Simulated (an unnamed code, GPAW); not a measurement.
## BN in line between two Al chains: current against bias, fitted and tested on a withheld row

System: BN in line between two Al chains, 14 Al, 1 B and 1 N in the cell. Cell as run: a = 9.000, b = 9.000, c = 36.148 Å, angles 90.0, 90.0, 90.0°, 16 atoms.

Method: unnamed-code plane waves; relaxation of the junction with the lead ends held; PAW set soft_1; GPAW LCAO, PAW setups; Landauer transmission from Green's functions with principal layers (ASE), zero bias (GPAW 26.7.0). Settings shared by all rows: DZP basis, PBE, grid spacing 0.18 Å, smearing width 0.1 eV, energies (-2, 2, 0.025) eV, broadening 0.0001 eV, 1×1×2 SCF mesh, 12 k-points along the leads, period 9.6 Å, temperature 300 K. The currents use the zero-bias T(E) throughout, which holds only while the bias is small against the distance to the nearest feature.

Current through one cell, from the zero-bias transmission. not self-consistent under bias; the bias window is split evenly.

Computed values, one withheld:

| bias (V) | current (μA) |
| --- | --- |
| 0.1 | 1.16 |
| 0.2 | 2.35 |
| 0.5 | 6.29 |
| 1 | 14.75 |
| 1.5 | ? |
| 2 | 46.04 |

**Question.** Fit the rows given and predict the current at bias = 1.5 V.

**Law.** With a transmission fixed at zero bias and a window split evenly, the current is odd in the bias: the first term is the conductance and the next ones follow the change of the transmission across the window. In symbols, I = c1 V + c3 V³ + c5 V⁵, with current in μA.

**Fit.** Least squares on 5 rows gives c1 = 11.7821, c3 = 3.0249 and c5 = -0.053864.

| bias (V) | computed | fit | computed − fit |
| --- | --- | --- | --- |
| 0.1 | 1.16 | 1.181 | -0.021 |
| 0.2 | 2.35 | 2.381 | -0.031 |
| 0.5 | 6.29 | 6.267 | 0.023 |
| 1 | 14.75 | 14.753 | -0.003 |
| 2 | 46.04 | 46.040 | 0.000 |

In this fit the linear term is a conductance of 0.152 G₀ (G₀ = 77.48 μS).

**Prediction.** At bias = 1.5 V the law predicts 27.473 μA. The computed value is 27.31 μA, 0.163 below the prediction (0.6 % of it). The row lies between fitted rows, so this is an interpolation. The miss is 8.4 times the rms residual of the fit, 0.020.

Run time: 3.5 min on 1 thread of Intel Xeon Platinum 8488C (Sapphire Rapids), shared host (GPAW, transmission, PBE, LCAO, Al14BN, 16 atoms, k-mesh 1×1×2, basis dzp, transverse mesh 1×1).

[Hosts, paths, dates, database ids (printed as entryN), source tags and the programs' standing remarks are cut or masked in the printed files.]
